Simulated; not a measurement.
# LiF (Fm-3m):H_F (0), local modes and isotope shifts

Aim: the vibrational modes that H_F brings to LiF (Fm-3m) at charge 0. Model: a cell of 128 host atoms with 1 F taken out and 1 H put in, relaxed beforehand.

Method: plane-wave PAW DFT, LDA; finite-displacement force constants among the atoms nearest to a defect, the others at rest.

## 1. Set-up

The cell holds 128 atoms: 64 Li, 63 F and 1 H. Its edges and angles: a = 11.056 Å, b = 11.056 Å, c = 11.056 Å, α = 60.0°, β = 60.0°, γ = 60.0°. It derives from LiF (space group Fm-3m). Nearest the centre at fractional (0.375, 0.625, 0.375): H52 at 0.00 Å, Li83 at 1.96 Å, Li53 at 1.96 Å, Li85 at 1.96 Å, Li59 at 1.96 Å, Li91 at 1.96 Å, Li61 at 1.97 Å, F44 at 2.76 Å.

The cell's shortest repeat is 11.1 Å.

## 2. Vibrational modes, charge 0

Displacing only the atoms next to the defect is far cheaper than the whole cell and serves for modes that stay there; each atom costs up to six self-consistent solves.

The 7 atoms nearest to the defect's light atom are displaced in turn, the others stay at rest.

Input file phon.q0/input.yaml:

```yaml
crystal:
  lattice:
    - [0.0, 7.81776848, 7.81776848]
    - [7.81776848, 0.0, 7.81776848]
    - [7.81776848, 7.81776848, 0.0]
  atoms:
    - { symbol: Li, position: [-6.67516e-05, 0.00013061269, 1.657545e-05] }
    - { symbol: F, position: [0.12493862682, 0.12510911881, 0.12503692827] }
[... 11 atom lines left out ...]
    - { symbol: F, position: [0.1248590879, 0.37501924004, 0.62513849191] }
[... 5 atom lines left out ...]
    - { symbol: F, position: [0.12480818679, 0.62510638213, 0.37504478443] }
[... 1 atom line left out ...]
    - { symbol: F, position: [0.12481177402, 0.62510618117, 0.62519256053] }
[... 3 atom lines left out ...]
    - { symbol: F, position: [0.12486076288, 0.87519652426, 0.1249537365] }
[... 1 atom line left out ...]
    - { symbol: F, position: [0.12480894438, 0.87524974187, 0.37504509238] }
    - { symbol: Li, position: [0.00022701924, 0.75001970627, 0.49994927406] }
    - { symbol: F, position: [0.12486952145, 0.87519296783, 0.62513902297] }
[... 4 atom lines left out ...]
    - { symbol: Li, position: [0.25004614929, -0.00016577155, 0.25013318155] }
[... 8 atom lines left out ...]
    - { symbol: F, position: [0.37495368257, 0.37495417987, 0.37505012212] }
[... 1 atom line left out ...]
    - { symbol: F, position: [0.37495336596, 0.37495978037, 0.62519044683] }
[... 3 atom lines left out ...]
    - { symbol: F, position: [0.37495308243, 0.62510275946, 0.12490561005] }
    - { symbol: Li, position: [0.25004994489, 0.50019263352, 0.25014414277] }
    - { symbol: H, position: [0.3749526069, 0.62510265911, 0.37504655531] }
    - { symbol: Li, position: [0.2493462321, 0.49950069082, 0.50065409667] }
    - { symbol: F, position: [0.37496173313, 0.62510479096, 0.62519471829] }
    - { symbol: Li, position: [0.25005284029, 0.50019990316, 0.74976468185] }
[... 2 atom lines left out ...]
    - { symbol: F, position: [0.37495456667, 0.87525308841, 0.12490055691] }
    - { symbol: Li, position: [0.24933885595, 0.75071813849, 0.24943538124] }
    - { symbol: F, position: [0.37495896601, 0.87524538628, 0.37504907693] }
    - { symbol: Li, position: [0.24935305857, 0.75071005182, 0.50064907162] }
[... 12 atom lines left out ...]
    - { symbol: F, position: [0.62504691679, 0.37501332749, 0.12496107067] }
    - { symbol: Li, position: [0.49997709005, 0.24999284027, 0.25003475938] }
    - { symbol: F, position: [0.62510060165, 0.37496196053, 0.37504927965] }
    - { symbol: Li, position: [0.49985714774, 0.25038472262, 0.49995520151] }
    - { symbol: F, position: [0.62504796243, 0.37500992833, 0.62514207379] }
[... 2 atom lines left out ...]
    - { symbol: Li, position: [0.49997669865, 0.50008282762, -4.490069e-05] }
    - { symbol: F, position: [0.62510225102, 0.62510819621, 0.12490167634] }
    - { symbol: Li, position: [0.50056104658, 0.49950136275, 0.2494409336] }
    - { symbol: F, position: [0.62510315348, 0.62510745402, 0.37504452507] }
    - { symbol: Li, position: [0.50056828192, 0.49949695265, 0.50065408893] }
[... 3 atom lines left out ...]
    - { symbol: Li, position: [0.49986742698, 0.75001139272, 0.00032748915] }
    - { symbol: F, position: [0.62504546208, 0.87520315613, 0.12495466712] }
    - { symbol: Li, position: [0.50056264463, 0.75071381424, 0.24944064247] }
[... 1 atom line left out ...]
    - { symbol: Li, position: [0.49987323692, 0.75000777012, 0.49995873298] }
[... 21 atom lines left out ...]
    - { symbol: Li, position: [0.74967844455, 0.50020130276, 0.25014013991] }
[... 12 atom lines left out ...]
    - { symbol: F, position: [0.87495599635, 0.87511809445, 0.87504595207] }
  host:
    repeats: [4, 4, 4]
    atoms:
      - { symbol: Li, position: [0.0, 0.0, 0.0] }
      - { symbol: F, position: [0.5, 0.5, 0.5] }
basis:
  ecutwfc: 420
  xc_grid: 2
hamiltonian:
  xc: lda
kpoints:
  mp_grid: { grid: [1, 1, 1] }
scf:
  occupations: { method: fermi_dirac, width: 0.01 }
  max_iter: 80
output: {}
checkpoint:
  read: "../q0.relax_smeared.run"
  write: "../phon.q0.run"
  compress: false
  write_wavefunctions: false
  write_every: 100000
phonons:
  supercell: [1, 1, 1]
  displaced_sites: [51, 52, 58, 60, 82, 84, 90]
```

The run is started by

```bash
> dft run input.yaml --threads 4 --pin off --max-ram 14131MiB --backend cpu --events-out ev --progress --plain --runs-dir out
```

Numbers of over 12 decimals in the logs are rounded to 6 here.

Output:

```text
[... repeated set-up lines and file paths are left out, and long positions are rounded to six places ...]
Warning: at least one further symmetry operation maps every atom of the structure, as the run holds it, onto an atom to within 1.73e-5 (fractional), and is not used: to satisfy it, and what else the atoms miss by up to 2.00e-5, twice [...]
Engine: dft, aarch64-unknown-linux-gnu
Pseudopotentials: kind: paw
Pseudopotential: Li, paw, valence charge 3, recommended cutoff 420 eV (normal), Li.paw
Pseudopotential: F, paw, valence charge 7, recommended cutoff 420 eV (normal), F.paw
Pseudopotential: H, paw, valence charge 1, recommended cutoff 420 eV (normal), H.paw
Functional definition: SPW92
  exchange = slater_x
  correlation = pw_c
Crystal: 128 atoms, lattice volume = 955.605 Å³
Basis set: ecut = 420 eV, 18643 PW (Γ), exchange–correlation on 150×150×150 points (8 copies of the dense FFT grid, shifted against one another)
Bands: 445, of which v1, the nominal top of the filled ones, is band 317 counted from 1 (316 counted from 0)
Symmetry: 1 space group operations
k-points: 1
Non-local potential: Li, projectors of the file, l = 0: 3, l = 1: 2, l = 2: 1
Non-local potential: F, projectors of the file, l = 0: 2, l = 1: 2, l = 2: 1
Non-local potential: H, projectors of the file, l = 0: 2, l = 1: 1
PAW form: soft (Blöchl's): semilocal exchange-correlation on the pseudo side does not see the compensation charge
PAW frozen core: F, regenerated for the run's functional, and the local potential with it (the file was generated under x = pbe(κ = 0.804, μ = 0.219515), c = pbe(β = 0.066725))
PAW one-centre angular grid: Li, 110 points (default); XC on 64 Gauss nodes
PAW one-centre angular grid: F, 110 points (default); XC on 64 Gauss nodes
PAW one-centre angular grid: H, 110 points (default); XC on 64 Gauss nodes
Initial density: read from a saved state, or passed on in memory by an earlier SCF of this step, an earlier step, the calling program or the single point that the run made first
Initial wavefunctions: those read from a saved state, or passed on in memory by an earlier step or the calling program
Functional: x = slater, c = lda
iter 1 solved again at ethr=2.15e-12 eV; its pass at ethr=3.10e-3 eV (dr2=1.36e-8 eV) is discarded
SCF iter   1: F=—  HF=-63135.836976 eV  |F-HF|=—  |Δ(HF+E_count)|=         —  Δρ=1.61e-6  dr2=1.33e-8  ethr=2.15e-12  ⟨swp⟩=3.0  Hψ=1553  notcnv=0
preconditioner: auto → Resta (q_TF=auto, 2.548 Å⁻¹)  ε∞=2.7  [insulator: Δε(μ)=7.411 eV  Ē_g=20.469 eV  σ=0.010 eV  W_gap=1.00  n_scr=282 (ndim 8)  ℏωp=27.0 eV  f_vac=0.000  D(μ)=0.00/eV (n_scr^D=0)  ε∞_Penn≈2.7]
SCF iter   2: F=—  HF=-63135.836976 eV  |F-HF|=—  |Δ(HF+E_count)|=   1.13e-9  Δρ=8.36e-7  dr2=4.39e-9  ethr=2.10e-12  ⟨swp⟩=1.0  Hψ=445  notcnv=0
SCF iter   3: F=—  HF=-63135.836976 eV  |F-HF|=—  |Δ(HF+E_count)|=  9.90e-10  Δρ=4.01e-7  dr2=9.77e-10  ethr=1.00e-12  ⟨swp⟩=2.0  Hψ=446  notcnv=0
SCF iter   4: F=-63135.836976 eV  HF=-63135.836976 eV  |F-HF|=7.28e-12  |Δ(HF+E_count)|=  1.82e-10  Δρ=5.69e-8  dr2=1.41e-11  ethr=1.00e-12  ⟨swp⟩=2.0  Hψ=1211  notcnv=0
SCF 1 converged in 4 iterations: F = -63135.836976 eV  dr2 = 1.41e-11
[...]
SCF 2 converged in 7 iterations: F = -63135.836963 eV  dr2 = 5.03e-12
[...]
SCF 3 converged in 4 iterations: F = -63135.836963 eV  dr2 = 7.67e-13
[...]
SCF 4 converged in 7 iterations: F = -63135.836963 eV  dr2 = 4.78e-12
[...]
SCF 5 converged in 4 iterations: F = -63135.836963 eV  dr2 = 8.83e-13
[...]
SCF 6 converged in 7 iterations: F = -63135.836963 eV  dr2 = 5.02e-12
[...]
SCF 7 converged in 4 iterations: F = -63135.836962 eV  dr2 = 7.84e-13
[...]
SCF 8 converged in 7 iterations: F = -63135.836962 eV  dr2 = 5.03e-12
[...]
SCF 9 converged in 4 iterations: F = -63135.836963 eV  dr2 = 7.87e-13
[...]
SCF 10 converged in 7 iterations: F = -63135.836962 eV  dr2 = 4.95e-12
[...]
SCF 11 converged in 4 iterations: F = -63135.836963 eV  dr2 = 7.82e-13
[...]
SCF 12 converged in 7 iterations: F = -63135.836962 eV  dr2 = 4.87e-12
[...]
SCF 13 converged in 4 iterations: F = -63135.836964 eV  dr2 = 8.84e-13
[...]
SCF 14 converged in 7 iterations: F = -63135.836964 eV  dr2 = 4.88e-12
[...]
SCF 39 converged in 4 iterations: F = -63135.836962 eV  dr2 = 7.96e-13
[...]
SCF 40 converged in 7 iterations: F = -63135.836963 eV  dr2 = 4.89e-12
[...]
SCF 41 converged in 4 iterations: F = -63135.836963 eV  dr2 = 7.09e-13
[...]
SCF 42 converged in 7 iterations: F = -63135.836962 eV  dr2 = 5.01e-12
[...]
SCF 43 converged in 4 iterations: F = -63135.836963 eV  dr2 = 7.32e-13
SCF converged after 4 iterations
Free energy (F): -63135.836976 eV
Harris-Foulkes:  -63135.836976 eV  (|F-HF|=7.28e-12)
Internal energy: -63135.836976 eV  (E = F + TS)
E sigma→0 (E₀):  -63135.836976 eV
Fermi energy:    7.339013 eV
--- Per-component energies (eV) ---
  E_band       = -7173.633594
  E_kinetic    = 14516.015889
  E_local      = -39181.928879  (includes V_loc(G=0)·N_el)
  E_nonlocal   = 2681.856134
  E_hartree    = 13584.150103
  E_xc         = -5688.216537
  E_vxc        = -7371.690999  (∫ρ·V_xc dr)
  E_paw        = -13023.110630  (= ΣΔE_a)
  E_vpaw       = -4986.315405  (= ΣTr[D̂ρ^β])
  E_aug_tail   = 0.129444  (compensation charges beyond the density's cutoff)
  E_ewald      = -36031.867360
  E_core_change = 7.134858  (= ΣΔE_core)
  E_smearing   = -0.000000  (= −TS)
  E_closure    = 0.000000  (closes the sum)
  Σ components = -63135.836976   (vs F -63135.836976, Δ=0.00e0)
--- Forces (eV/Å), atoms counted from 1 ---
  atom   1  Li     0.00008557     0.00006681     0.00000247
  atom   2  F     -0.00015131     0.00008156     0.00013758
  [... 41 atoms left out ...]
  atom  44  F     -0.00009429    -0.00003429     0.00000194
  [... 5 atoms left out ...]
  atom  50  F     -0.00020979    -0.00020665     0.00018347
  [... 1 atom left out ...]
  atom  52  H      0.00007046     0.00009783     0.00014405
  atom  53  Li    -0.00007002    -0.00007478    -0.00027621
  [... 5 atoms left out ...]
  atom  59  Li     0.00000574     0.00001403     0.00007486
  [... 1 atom left out ...]
  atom  61  Li     0.00036890     0.00002652     0.00001008
  [... 14 atoms left out ...]
  atom  76  F     -0.00023902     0.00014919    -0.00003425
  [... 6 atoms left out ...]
  atom  83  Li    -0.00026280     0.00004054    -0.00011435
  [... 1 atom left out ...]
  atom  85  Li     0.00007919     0.00014902    -0.00006368
  [... 5 atoms left out ...]
  atom  91  Li     0.00004209    -0.00004922     0.00024224
  [... 37 atoms left out ...]
  max |Σ_I F_I| component: 2.45e-6 eV/Å
--- Band table (eV) ---
  k-point 0: bands = ["-38.2585", "-38.2107", "-38.2107", "-38.2106", [... 437 left out ...] "19.6363", "19.6439", "19.6599", "19.6599"]
--- Phonons: 42 displaced members + reference (amplitude 0.0025 Å, Σ member SCF iterations 228) ---
  symmetry images taken by strict's conditions (phonons.symmetry_images: auto; settled by no image being taken that strict refuses)
  force constants formed among 7 of 128 sites (H 51, Li 52, Li 58, Li 60, Li 82, Li 84, Li 90); the other 121 at rest. The modes move the named sites alone.
  the frequencies, the zero-point energy and the sums are of the block with the acoustic sum rule laid on its rows. Row sums over every site: 1.8e-4 eV/Å² at the most
  transpose residual: 4.8e-5 eV/Å²
  largest component of a force at the reference: 3.7e-4 eV/Å on a named site, 4.4e-4 eV/Å on a site at rest
  frequencies among the named sites at Γ of the cell (cm⁻¹): 348.14 348.14 348.14 366.29 366.30 373.59 373.61 373.61 394.75 394.75 394.78 435.40 435.40 435.43 471.37 471.37 471.38 513.78 1013.71 1013.80 1013.87
  unstable modes among the named sites: 0
  frequencies as built, with no sum rule (cm⁻¹): 348.13 348.14 348.14 366.30 366.31 373.60 373.61 373.62 394.74 394.75 394.77 435.40 435.40 435.43 471.36 471.37 471.38 513.78 1013.70 1013.79 1013.85
  zero-point energy: 0.642091 eV/cell   skipped modes (ω ≤ 0): 0
  not written: the harmonic force-constant file, the file of eigenvectors (these modes' are written with the force constants), the density of states and the dispersion, which are of every site
```

The job ended after 6.4 min (4 threads of Arm Neoverse V1, shared host; peak memory 1.4 GiB).

Frequencies (cm⁻¹): 348, 348, 348, 366, 366, 374, 374, 374, 395, 395, 395, 435, 435, 435, 471, 471, 471, 514, 1014, 1014, 1014.

The highest modes, neighbours within 0.3 cm⁻¹ together, with the atoms that hold the largest share of the mass-weighted motion:

```csv
mode (cm⁻¹),modes,mostly on,share
1014,3,H52,0.99
514,1,6 Li atoms,1.00
471,3,6 Li atoms,1.00
435,3,6 Li atoms,0.99
```

Displacements in the mode at 1014 cm⁻¹ (one member of the set), the longest set to 1:

```csv
atom,x,y,z
H52,-1.00,0.01,-0.07
Li59,0.02,0.00,0.00
Li85,0.02,0.00,0.00
Li53,0.02,0.00,0.00
Li91,0.02,0.00,0.00
```

The same force constants with one atom's mass changed (harmonic; one of equivalent atoms and modes; a selection: the three modes with most weight on each atom were tried, and rows pass where the shift fits the atom's share). 0.113 u is the muon, whose zero-point motion makes the harmonic value poor.

```csv
atom,mass (u),new mass (u),mode (cm⁻¹),with the new mass (cm⁻¹),old over new
H52,1.008,0.113,1014,3007,0.337
H52,1.008,2.014,1014,723,1.402
H52,1.008,3.016,1014,598,1.695
Li83,6.940,6.015,471,483,0.975
Li83,6.940,6.015,395,401,0.984
```

## 3. Outcome

* atoms displaced: 7
* highest modes: 1014 (3 modes), 514, 471 (3 modes), 435 (3 modes) cm⁻¹
* highest mode lies on: H52, share 0.99

In words: The highest mode among the displaced atoms lies at 1014 cm⁻¹, with a share of 0.99 on H52. More than 3 % above the host's highest zone-centre mode (682 cm⁻¹, from a linear-response run of the host's unit cell, which may be at another functional or a lower cutoff, so it is good to some per cent) lie 1014 cm⁻¹ (3 modes, H52). A mode above the host's spectrum can't spread into the crystal, and holding atoms can only lower the highest mode, so that one is local unless the host has higher modes off the zone centre. In the relaxed cell the nearest neighbours of H52 are Li83 at 1.96 Å, Li53 at 1.96 Å and Li61 at 1.96 Å. Whether the electrons beyond those of H⁺ bind to the hydrogen or fill the cell's lowest conduction state wasn't tested here; in the second case these are the modes of H⁺ beside free electrons. Deuterium moves the 1014 cm⁻¹ mode to 723 cm⁻¹, a ratio of 1.402 against √2 = 1.414 for a hydrogen on a fixed wall. Limits: harmonic modes at zero temperature, the far atoms held, one cell of 128 atoms sampled at the zone centre, and LDA's own bond lengths, which move frequencies by a few per cent.

[Logs are printed without paths, hosts, clocks, repeated set-up lines and the standing remarks that a program may print on its own settings, such as how far it seeks lower states.]

[Hosts, paths, dates, database ids (printed as entryN), source tags and the programs' standing remarks are cut or masked in the printed files.]

[For some hosts the program warned that the k-mesh of the response run may be too coarse for force constants and the static dielectric constant; such warnings are not shown here.]
